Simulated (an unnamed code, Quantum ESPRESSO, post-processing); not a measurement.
# 1T-SrClBr, 1 layer in a field-effect set-up, part 5 of 7

Wanted: induced charge and band edges of 1T-SrClBr, 1 layer beside a charged plate.

Quantum ESPRESSO 7.5; plane-wave DFT, LDA, GBRV ultrasoft pseudopotentials; geometry by the unnamed code with PAW datasets.

So far. Step 7 (Self-consistent run: charge 0.0296 e against a gate): The run needed 13 iterations to bring the estimated error under 1e-07 Ry. Step 8 (Valence density): The density integrates to 23.970 electrons, as the 23.97 of the input ask.

### Step 11. Ground state: charge 0.0888 e against a gate

Input file g2.in:

```
&control
  prefix = 'g2'
  outdir = './out'
  pseudo_dir = './pseudo'
  calculation = 'scf'
  tprnfor = .true.
  tefield = .true.
  dipfield = .true.
  gate = .true.
/
&system
  ibrav = 0
  nat = 3
  ntyp = 3
  ecutwfc = 40
  ecutrho = 200
  occupations = 'smearing'
  smearing = 'fd'
  degauss = 0.004
  edir = 3
  emaxpos = 0.214827
  eopreg = 0.01
  eamp = 0.0
  zgate = 0.226827
  block = .true.
  block_1 = 0.148611
  block_2 = 0.305044
  block_height = 2.0
  tot_charge = 0.0888
  nbnd = 18
/
&electrons
  conv_thr = 1e-07
  mixing_beta = 0.4
  electron_maxstep = 120
  mixing_mode = 'local-TF'
  startingpot = 'file'
/
ATOMIC_SPECIES
  Br  79.9040  br_lda_v1.4.uspp.F.UPF
  Sr  87.6200  sr_lda_v1.uspp.F.UPF
  Cl  35.4500  cl_lda_v1.4.uspp.F.UPF
CELL_PARAMETERS angstrom
  4.51830400455437 -0.00000000000000 0.00000000000000
  -2.25915200227719 3.91296604996505 0.00000000000000
  0.00000000000000 0.00000000000000 25.57012226010000
ATOMIC_POSITIONS crystal
  Br  0.666666666667 0.333333333333 0.442175475011
  Sr  -0.000000000000 -0.000000000000 0.505378900399
  Cl  0.333333333333 0.666666666667 0.558326433491
K_POINTS automatic
  12 12 1 0 0 0
```

The run is started by

```
cp -r out/g1.save out/g2.save
OMP_NUM_THREADS=1 mpirun -n 4 pw.x -nk 4 -in g2.in > g2.out
```

Log:

```text
[banner, memory and clock lines left out]
Program PWSCF v.7.5 starts
[...]
Message from routine setup:
[...]
number of electrons       =        23.91
     number of Kohn-Sham states=           18
     kinetic-energy cutoff     =      40.0000  Ry
     charge density cutoff     =     200.0000  Ry
[...]
number of k points=    19  Fermi-Dirac smearing, width (Ry)=  0.0040
[...]
Dense  grid:   145591 G-vectors     FFT dimensions: (  40,  40, 225)
[...]
The initial density is read from file :
[...]
negative rho (up, down):  7.991E-02 0.000E+00
[...]
Starting wfcs are   21 randomized atomic wfcs
[...]
negative rho (up, down):  8.038E-02 0.000E+00
[...]
estimated scf accuracy    <       0.02073611 Ry
[...]
negative rho (up, down):  8.248E-02 0.000E+00
[...]
estimated scf accuracy    <       0.01442978 Ry
[...]
negative rho (up, down):  8.194E-02 0.000E+00
[...]
estimated scf accuracy    <       0.00204582 Ry
[...]
negative rho (up, down):  8.199E-02 0.000E+00
[...]
estimated scf accuracy    <       0.00079788 Ry
[...]
negative rho (up, down):  8.187E-02 0.000E+00
[...]
estimated scf accuracy    <       0.00013786 Ry
[...]
negative rho (up, down):  8.110E-02 0.000E+00
[...]
estimated scf accuracy    <       0.00010664 Ry
[...]
negative rho (up, down):  8.002E-02 0.000E+00
[...]
estimated scf accuracy    <       0.00006459 Ry
[...]
negative rho (up, down):  8.045E-02 0.000E+00
[...]
estimated scf accuracy    <       0.00003339 Ry
[...]
negative rho (up, down):  8.038E-02 0.000E+00
[...]
estimated scf accuracy    <       0.00001426 Ry
[...]
negative rho (up, down):  8.037E-02 0.000E+00
[...]
estimated scf accuracy    <       0.00000431 Ry
[...]
negative rho (up, down):  8.019E-02 0.000E+00
[...]
estimated scf accuracy    <       0.00000164 Ry
[...]
negative rho (up, down):  8.014E-02 0.000E+00
[...]
estimated scf accuracy    <       0.00000059 Ry
[...]
negative rho (up, down):  8.013E-02 0.000E+00
[...]
Total length         47.8373 bohr
[...]
estimated scf accuracy    <       0.00000012 Ry
[...]
negative rho (up, down):  8.011E-02 0.000E+00
[...]
Computed dipole along edir(3) :
[...]
Dipole                0.8797 Ry au,          2.2361 Debye
        Dipole field          0.0036 Ry au,
        Potential amp.       -0.3467 Ry
        Total length         47.8373 bohr
[...]
the Fermi energy is    -5.8255 ev
!    total energy              =    -147.05495249 Ry
     estimated scf accuracy    <          6.9E-09 Ry
     smearing contrib. (-TS)   =      -0.00145454 Ry
     internal energy E=F+TS    =    -147.05349794 Ry
[...]
one-electron contribution =    -662.90389090 Ry
     hartree contribution      =     331.39855234 Ry
     xc contribution           =     -53.40365097 Ry
     ewald contribution        =     233.78840358 Ry
     electric field correction =       0.00318795 Ry
     gate field correction     =       4.06390006 Ry
     convergence has been achieved in  14 iterations
     negative rho (up, down):  8.011E-02 0.000E+00
[...]
Total force =     0.022258     Total SCF correction =     0.000108
[...]
```

This step gave:

```
Fermi energy : -5.825 eV
```

### Step 12. Density by pp.x

Input file g2.rho.in:

```
&inputpp
  prefix = 'g2'
  outdir = './out'
  filplot = 'g2.rho.dat'
  plot_num = 0
/
```

The run is started by

```
OMP_NUM_THREADS=1 mpirun -n 4 pp.x -in g2.rho.in > g2.rho.out
```

Read from the output:

```
electrons by integration : 23.91 e
```

### Step 13. Potential by pp.x

plot_num = 11 writes the bare and Hartree potential. It leaves out exchange and correlation, which fade slowly, so it flattens close to the surface.

Input file g2.pot.in:

```
&inputpp
  prefix = 'g2'
  outdir = './out'
  filplot = 'g2.pot.dat'
  plot_num = 11
/
```

The run is started by

```
OMP_NUM_THREADS=1 mpirun -n 4 pp.x -in g2.pot.in > g2.pot.out
```

### Step 14. Band structure: charge 0.0888 e against a gate

Input file g2.bands.in:

```
&control
  prefix = 'g2.bands'
  outdir = './out'
  pseudo_dir = './pseudo'
  calculation = 'bands'
  tefield = .true.
  dipfield = .true.
  gate = .true.
/
&system
  ibrav = 0
  nat = 3
  ntyp = 3
  ecutwfc = 40
  ecutrho = 200
  occupations = 'smearing'
  smearing = 'fd'
  degauss = 0.004
  edir = 3
  emaxpos = 0.214827
  eopreg = 0.01
  eamp = 0.0
  zgate = 0.226827
  block = .true.
  block_1 = 0.148611
  block_2 = 0.305044
  block_height = 2.0
  tot_charge = 0.0888
  nbnd = 18
/
&electrons
  conv_thr = 1e-07
  mixing_beta = 0.4
  electron_maxstep = 120
  mixing_mode = 'local-TF'
/
ATOMIC_SPECIES
  Br  79.9040  br_lda_v1.4.uspp.F.UPF
  Sr  87.6200  sr_lda_v1.uspp.F.UPF
  Cl  35.4500  cl_lda_v1.4.uspp.F.UPF
CELL_PARAMETERS angstrom
  4.51830400455437 -0.00000000000000 0.00000000000000
  -2.25915200227719 3.91296604996505 0.00000000000000
  0.00000000000000 0.00000000000000 25.57012226010000
ATOMIC_POSITIONS crystal
  Br  0.666666666667 0.333333333333 0.442175475011
  Sr  -0.000000000000 -0.000000000000 0.505378900399
  Cl  0.333333333333 0.666666666667 0.558326433491
K_POINTS crystal_b
4
  0.0000000000 0.0000000000 0.0000000000 14
  0.5000000000 0.0000000000 0.0000000000 14
  0.3333333333 0.3333333333 0.0000000000 14
  0.0000000000 0.0000000000 0.0000000000 1
```

The run is started by

```
cp -r out/g2.save out/g2.bands.save
cp out/g2.xml out/g2.bands.xml
OMP_NUM_THREADS=1 mpirun -n 4 pw.x -nk 4 -in g2.bands.in > g2.bands.out
```

Log:

```text
[banner, memory and clock lines left out]
Program PWSCF v.7.5 starts
[citation notice left out]

[...]
Message from routine setup:
[...]
bravais-lattice index     =            0
     lattice parameter (alat)  =       8.5384  a.u.
     unit-cell volume          =    3050.7803 (a.u.)^3
     number of atoms/cell      =            3
     number of atomic types    =            3
     number of electrons       =        23.91
     number of Kohn-Sham states=           18
     kinetic-energy cutoff     =      40.0000  Ry
     charge density cutoff     =     200.0000  Ry
     Exchange-correlation=  SLA  PZ   NOGX NOGC
                           (   1   1   0   0   0   0   0)

[...]
PseudoPot. # 1 for Br read from file:
     ./pseudo/br_lda_v1.4.uspp.F.UPF
     Pseudo is Ultrasoft + core correction, Zval =  7.0
     Generated by new atomic code, or converted to UPF format
     Using radial grid of  879 points,  6 beta functions with:
                l(1) =   0
                l(2) =   0
                l(3) =   1
                l(4) =   1
                l(5) =   2
                l(6) =   2
     Q(r) pseudized with  8 coefficients,  rinner =    1.100   1.100   1.100
                                                       1.100   1.100

     PseudoPot. # 2 for Sr read from file:
     ./pseudo/sr_lda_v1.uspp.F.UPF
     Pseudo is Ultrasoft + core correction, Zval = 10.0
     Generated by new atomic code, or converted to UPF format
     Using radial grid of  883 points,  6 beta functions with:
                l(1) =   0
                l(2) =   0
                l(3) =   1
                l(4) =   1
                l(5) =   2
                l(6) =   2
     Q(r) pseudized with  6 coefficients,  rinner =    1.400   1.400   1.400
                                                       1.400   1.400

     PseudoPot. # 3 for Cl read from file:
     ./pseudo/cl_lda_v1.4.uspp.F.UPF
     Pseudo is Ultrasoft + core correction, Zval =  7.0
     Generated by new atomic code, or converted to UPF format
     Using radial grid of  909 points,  6 beta functions with:
                l(1) =   0
                l(2) =   0
                l(3) =   1
                l(4) =   1
                l(5) =   2
                l(6) =   2
     Q(r) pseudized with  8 coefficients,  rinner =    1.300   1.300   1.300
                                                       1.300   1.300

     atomic species   valence    mass     pseudopotential
     Br                7.00    79.90400     Br( 1.00)
     Sr               10.00    87.62000     Sr( 1.00)
     Cl                7.00    35.45000     Cl( 1.00)

      6 Sym. Ops. (no inversion) found

                                    s                        frac. trans.

      isym =  1     identity

 cryst.   s( 1) = (     1          0          0      )
                  (     0          1          0      )
                  (     0          0          1      )

 cart.    s( 1) = (  1.0000000  0.0000000  0.0000000 )
                  (  0.0000000  1.0000000  0.0000000 )
                  (  0.0000000  0.0000000  1.0000000 )

      isym =  2     120 deg rotation - cryst. axis [0,0,1]

 cryst.   s( 2) = (     0          1          0      )
                  (    -1         -1          0      )
                  (     0          0          1      )

 cart.    s( 2) = ( -0.5000000 -0.8660254  0.0000000 )
                  (  0.8660254 -0.5000000  0.0000000 )
                  (  0.0000000  0.0000000  1.0000000 )

      isym =  3     120 deg rotation - cryst. axis [0,0,-1]

 cryst.   s( 3) = (    -1         -1          0      )
                  (     1          0          0      )
                  (     0          0          1      )

 cart.    s( 3) = ( -0.5000000  0.8660254  0.0000000 )
                  ( -0.8660254 -0.5000000  0.0000000 )
                  (  0.0000000  0.0000000  1.0000000 )

      isym =  4     inv. 180 deg rotation - cart. axis [1,0,0]

 cryst.   s( 4) = (    -1          0          0      )
                  (     1          1          0      )
                  (     0          0          1      )

 cart.    s( 4) = ( -1.0000000 -0.0000000  0.0000000 )
                  (  0.0000000  1.0000000  0.0000000 )
                  (  0.0000000  0.0000000  1.0000000 )

      isym =  5     inv. 180 deg rotation - cryst. axis [0,1,0]

 cryst.   s( 5) = (     1          1          0      )
                  (     0         -1          0      )
                  (     0          0          1      )

 cart.    s( 5) = (  0.5000000  0.8660254  0.0000000 )
                  (  0.8660254 -0.5000000  0.0000000 )
                  (  0.0000000  0.0000000  1.0000000 )

      isym =  6     inv. 180 deg rotation - cryst. axis [1,1,0]

 cryst.   s( 6) = (     0         -1          0      )
                  (    -1          0          0      )
                  (     0          0          1      )

 cart.    s( 6) = (  0.5000000 -0.8660254  0.0000000 )
                  ( -0.8660254 -0.5000000  0.0000000 )
                  (  0.0000000  0.0000000  1.0000000 )

[...]
number of k points=    43  Fermi-Dirac smearing, width (Ry)=  0.0040
[...]
Dense  grid:   145591 G-vectors     FFT dimensions: (  40,  40, 225)

     Smooth grid:   104331 G-vectors     FFT dimensions: (  36,  36, 200)

     Adding charged plate to compensate the charge of the system - add_gatefield
     see PRB 89, 245406 (2014), works only for 2D systems perpendicular to z
                                i.e. 3rd lattice vector is (0,0,c)

        prefactor of the potential in [Ha a.u.]:     0.008837
               position of the gate within cell:     0.22683
         ion-gate + gate-gate contribution to the total energy:     4.063900
                         gate-gate contribution:     0.006320

        Adding potential to prevent charge spilling into region of the gate
        Potential is linearly increased and decreased within the first/last eopreg of block_size
        block_size =  0.15643 in units of unit cell length
        block_height =  2.00000 in Ry

     The potential is recalculated from file :
     ./out/g2.bands.save/charge-density

     negative rho (up, down):  8.011E-02 0.000E+00

     Adding external electric field

     Computed dipole along edir(3) :
        Elec. dipole         -1.0336 Ry au,         -2.6271 Debye
        Ion. dipole          -1.0300 Ry au,         -2.6179 Debye
        Dipole                0.8797 Ry au,          2.2361 Debye
        Dipole field          0.0036 Ry au,

        Potential amp.       -0.3467 Ry
        Total length         47.8373 bohr

     Starting wfcs are   21 randomized atomic wfcs

     Band Structure Calculation
     Davidson diagonalization with overlap

     Computing kpt #:     1  of    11 on this pool

     Computing kpt #:     2  of    11 on this pool

     Computing kpt #:     3  of    11 on this pool

     Computing kpt #:     4  of    11 on this pool

     Computing kpt #:     5  of    11 on this pool

     Computing kpt #:     6  of    11 on this pool

     Computing kpt #:     7  of    11 on this pool

     Computing kpt #:     8  of    11 on this pool

     Computing kpt #:     9  of    11 on this pool

     Computing kpt #:    10  of    11 on this pool

     Computing kpt #:    11  of    11 on this pool

     ethr =  4.18E-10,  avg # of iterations = 70.3

     End of band structure calculation

          k = 0.0000 0.0000 0.0000 ( 13135 PWs)   bands (ev):

   -38.6573 -20.8877 -20.6657 -20.6657 -18.6854 -18.0263  -7.4654  -7.2494
    -7.2494  -6.0562  -5.9564  -5.9564  -0.9001   0.2500   0.2500   0.6621
     1.1360   1.3819

          k = 0.0357 0.0206 0.0000 ( 13097 PWs)   bands (ev):

   -38.6572 -20.8862 -20.6706 -20.6661 -18.6803 -18.0278  -7.4624  -7.2545
    -7.2477  -6.0543  -5.9685  -5.9602  -0.8719   0.2240   0.2648   0.6800
     1.1291   1.3959

[...]
```

Numbers from this step:

* valence top, on the run's zero: -5.951 eV
* conduction bottom, on the run's zero: -0.9001 eV
* gap by band count: 5.051 eV

Band numbers count within the set of bands kept for display. Electronic bands along the path, in eV, zero at the Fermi level; v1 is the highest filled band, c1 the lowest empty one:

| point | v4 | v3 | v2 | v1 | c1 | c2 | c3 | c4 |
| --- | --- | --- | --- | --- | --- | --- | --- | --- |
| Γ | -1.42 | -0.23 | -0.13 | -0.13 | 4.93 | 6.08 | 6.08 | 6.49 |
| halfway | -1.36 | -0.57 | -0.27 | -0.13 | 5.49 | 6.11 | 6.71 | 6.79 |
| M | -1.30 | -0.66 | -0.38 | -0.26 | 5.30 | 6.79 | 7.38 | 7.54 |
| halfway | -1.26 | -0.64 | -0.49 | -0.27 | 5.63 | 6.59 | 6.91 | 7.82 |
| K | -1.27 | -0.65 | -0.53 | -0.31 | 6.21 | 6.24 | 6.64 | 7.93 |
| halfway | -1.36 | -0.61 | -0.34 | -0.14 | 5.77 | 6.03 | 6.51 | 7.04 |
| Γ | -1.42 | -0.23 | -0.13 | -0.13 | 4.93 | 6.08 | 6.08 | 6.49 |

Along this path the valence top lies between K and Γ and the conduction bottom at Γ.

### Step 15. Induced charge

The planar mean by z:

| z (Å) | planar mean (e/Å³) |
| --- | --- |
| 6 | -8.9e-8 |
| 7 | -2.0e-6 |
| 8 | -2.9e-5 |
| 9 | -3.3e-4 |
| 10 | -0.00232 |
| 11 | -0.00143 |
| 12 | -6.3e-4 |
| 13 | 5.9e-5 |
| 14 | -1.1e-4 |
| 15 | -1.4e-4 |
| 16 | -1.0e-5 |
| 17 | -3.4e-7 |
| 18 | 1.2e-8 |

The running integral, electrons below z by z:

| z (Å) | running integral, electrons below z (e/Å²) |
| --- | --- |
| 6 | -3.6e-8 |
| 7 | -7.8e-7 |
| 8 | -1.3e-5 |
| 9 | -1.6e-4 |
| 10 | -0.00138 |
| 11 | -0.00404 |
| 12 | -0.00469 |
| 13 | -0.00477 |
| 14 | -0.00488 |
| 15 | -0.00497 |
| 16 | -0.00502 |
| 17 | -0.00502 |
| 18 | -0.00502 |
| 19 | -0.00502 |
| 20 | -0.00502 |
| 21 | -0.00502 |
| 22 | -0.00502 |
| 23 | -0.00502 |
| 24 | -0.00502 |
| 25 | -0.00502 |

### Step 16. Ground state: charge 0.1775 e against a gate

g3.in, as its differences from the input of step 11:

```diff
@@ -1,3 +1,3 @@
 &control
-  prefix = 'g2'
+  prefix = 'g3'
   outdir = './out'
@@ -28,3 +28,3 @@
   block_height = 2.0
-  tot_charge = 0.0888
+  tot_charge = 0.1775
   nbnd = 18
```

The run is started by

```
cp -r out/g2.save out/g3.save
OMP_NUM_THREADS=1 mpirun -n 4 pw.x -nk 4 -in g3.in > g3.out
```

Log:

```text
[banner, memory and clock lines left out]
Program PWSCF v.7.5 starts
[...]
Message from routine setup:
[...]
number of electrons       =        23.82
     number of Kohn-Sham states=           18
     kinetic-energy cutoff     =      40.0000  Ry
     charge density cutoff     =     200.0000  Ry
[...]
number of k points=    19  Fermi-Dirac smearing, width (Ry)=  0.0040
[...]
Dense  grid:   145591 G-vectors     FFT dimensions: (  40,  40, 225)
[...]
The initial density is read from file :
[...]
negative rho (up, down):  7.981E-02 0.000E+00
[...]
Starting wfcs are   21 randomized atomic wfcs
[...]
negative rho (up, down):  8.055E-02 0.000E+00
[...]
estimated scf accuracy    <       0.05025978 Ry
[...]
negative rho (up, down):  8.390E-02 0.000E+00
[...]
estimated scf accuracy    <       0.03391034 Ry
[...]
negative rho (up, down):  8.412E-02 0.000E+00
[...]
estimated scf accuracy    <       0.00505739 Ry
[...]
negative rho (up, down):  8.443E-02 0.000E+00
[...]
estimated scf accuracy    <       0.00122386 Ry
[...]
negative rho (up, down):  8.366E-02 0.000E+00
[...]
estimated scf accuracy    <       0.00034303 Ry
[...]
negative rho (up, down):  8.234E-02 0.000E+00
[...]
estimated scf accuracy    <       0.00018687 Ry
[...]
negative rho (up, down):  7.983E-02 0.000E+00
[...]
estimated scf accuracy    <       0.00013557 Ry
[...]
negative rho (up, down):  8.041E-02 0.000E+00
[...]
estimated scf accuracy    <       0.00007520 Ry
[...]
negative rho (up, down):  8.042E-02 0.000E+00
[...]
estimated scf accuracy    <       0.00004944 Ry
[...]
negative rho (up, down):  8.039E-02 0.000E+00
[...]
estimated scf accuracy    <       0.00001416 Ry
[...]
negative rho (up, down):  8.046E-02 0.000E+00
[...]
estimated scf accuracy    <       0.00000482 Ry
[...]
negative rho (up, down):  8.022E-02 0.000E+00
[...]
estimated scf accuracy    <       0.00000149 Ry
[...]
negative rho (up, down):  8.012E-02 0.000E+00
[...]
Total length         47.8373 bohr
[...]
estimated scf accuracy    <       0.00000044 Ry
[...]
negative rho (up, down):  8.011E-02 0.000E+00
[...]
Computed dipole along edir(3) :
[...]
Dipole                1.6921 Ry au,          4.3009 Debye
        Dipole field          0.0070 Ry au,
        Potential amp.       -0.6668 Ry
        Total length         47.8373 bohr
[...]
the Fermi energy is    -6.2179 ev
!    total energy              =    -143.53050483 Ry
     estimated scf accuracy    <       0.00000005 Ry
     smearing contrib. (-TS)   =      -0.00245731 Ry
     internal energy E=F+TS    =    -143.52804752 Ry
[...]
one-electron contribution =    -661.75397328 Ry
     hartree contribution      =     329.62257273 Ry
     xc contribution           =     -53.34530470 Ry
     ewald contribution        =     233.78840358 Ry
     electric field correction =       0.01179377 Ry
     gate field correction     =       8.14846039 Ry
     convergence has been achieved in  14 iterations
     negative rho (up, down):  8.011E-02 0.000E+00
[...]
Total force =     0.022429     Total SCF correction =     0.000574
[...]
```

This step gave:

| Item | Value |
| --- | --- |
| Fermi energy | -6.218 eV |

### Step 17. Density by pp.x

Input file g3.rho.in:

```
&inputpp
  prefix = 'g3'
  outdir = './out'
  filplot = 'g3.rho.dat'
  plot_num = 0
/
```

The run is started by

```
OMP_NUM_THREADS=1 mpirun -n 4 pp.x -in g3.rho.in > g3.rho.out
```

Read from the output:

```
electrons by integration : 23.82 e
```

[end of part 5 of 7]

[Logs are printed without paths, hosts, clocks, repeated set-up lines and the standing remarks that a program may print on its own settings, such as how far it seeks lower states.]

[Hosts, paths, dates, database ids (printed as entryN), source tags and the programs' standing remarks are cut or masked in the printed files.]

[Maps of the electrostatic potential energy from the unnamed code leave out the sawtooth potential of an applied field or a dipole correction, so their vacuum need not be flat; planar profiles and work functions include it.]
